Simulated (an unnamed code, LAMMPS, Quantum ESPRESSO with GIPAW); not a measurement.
# Reading the 29Si spectrum of a model silicate glass

The model is a silicate glass of 30 atoms, Si5K10O15, relaxed by DFT. Its 29Si parameters were calculated by GIPAW (PBE, shifts against TMS).

Simulated spectrum: 29Si MAS at 25 kHz, 23.5 T (198.9 MHz), lines broadened by 6 ppm; rigid lattice, with dipolar and J couplings left out.

δ (ppm), intensity and a bar:
```
       87       0.00 
       77       0.00 
       68       0.00 
       58       0.00 
       48       0.02 #
       38       0.01 
       28       0.01 
       18       0.00 
        9       0.00 
       -1       0.00 
      -11       0.00 
      -21       0.00 
      -31       0.00 
      -41       0.00 
      -50       0.00 
      -60       0.02 
      -70       0.32 ##########
      -76       1.00 ##############################
      -80       0.93 ############################
      -90       0.14 ####
      -96       0.57 #################
     -100       0.18 #####
     -109       0.01 
     -119       0.00 
     -129       0.00 
     -139       0.00 
     -149       0.00 
     -159       0.00 
     -169       0.00 
     -178       0.00 
     -188       0.00 
     -198       0.01 
     -208       0.02 #
     -218       0.00 
     -228       0.00 
     -237       0.00 
     -247       0.00 
     -256       0.00
```

Well-separated maxima, weaker and overlapping ones left out (ppm: height): -76: 1.00, -96: 0.57. Spinning sidebands lie 126 ppm apart.

| line | δ_iso (ppm) | span on the shift scale (ppm) |
| --- | --- | --- |
| 1 | -73.3 | 93.1 |
| 2 | -76.4 | 116.5 |
| 3 | -80.6 | 123.3 |
| 4 | -84.1 | 124.8 |
| 5 | -95.6 | 87.1 |

Q: Sort the Si atoms by their surroundings.

In the model: Q1: line 1; Q2: lines 2, 3, 4; Q3: line 5. Some classes lie closer than the error of the calculation, or overlap, so these parameters alone don't settle every line.

| atom | surroundings | further | mean bond (Å) | bridge angle (°) | δ_iso (ppm) |
| --- | --- | --- | --- | --- | --- |
| Si1 | Q1 | next 1 Si | 1.668 | 153 | -73.3 |
| Si4 | Q2 | next 2 Si | 1.660 | 139 | -76.4 |
| Si5 | Q2 | next 2 Si | 1.658 | 142 | -80.6 |
| Si2 | Q2 | next 2 Si | 1.657 | 148 | -84.1 |
| Si3 | Q3 | next 3 Si | 1.648 | 151 | -95.6 |

The mean 29Si shift falls with the number of bridging anions, by 7 to 15 ppm per bridge from Q1 to Q3, the order on which Qn assignments rest, though with so few atoms angles weigh in as well. A cell this small, quenched at 20 K/ps, samples local units but gives no reliable shares of them. The response used a single k-point, (¼, ¼, ¼). In tests on three oxide cells of about 25 atoms that left errors of 1 to 3.5 ppm on Si and Al, under 1 ppm on B, Li and H and 5 to 12 ppm on O (r.m.s., against a shifted 2×2×2 mesh); other nuclei were not tested. Spans missed by up to 10 ppm on Si and Al and by tens of ppm on O, so none are given for anions. The reference line of 29Si has a scatter of 1.4 ppm.

Wall times in the study that this comes from, which may hold more runs than are used here (PBE, K2SiO3, 30 atoms, k-mesh 1×1×1, cutoff 50 Ry), all on 4 MPI ranks of Arm Neoverse V2, shared host:

| program | run | wall time |
| --- | --- | --- |
| Quantum ESPRESSO's pw.x | SCF | 95 s |
| Quantum ESPRESSO's gipaw.x | NMR shieldings | 13 min |

Each time is that of one step. Some steps read the files of earlier runs, which need not all be listed here.

[Logs are printed without paths, hosts, clocks, repeated set-up lines and the standing remarks that a program may print on its own settings, such as how far it seeks lower states.]

[Hosts, paths, dates, database ids (printed as entryN), source tags and the programs' standing remarks are cut or masked in the printed files.]

[Where a shifted k mesh is named, it is that of the shielding runs; field gradients and relaxations by the unnamed code can have run on the unshifted mesh.]

[This study's Quantum ESPRESSO runs used a patched development version (8.0dev).]
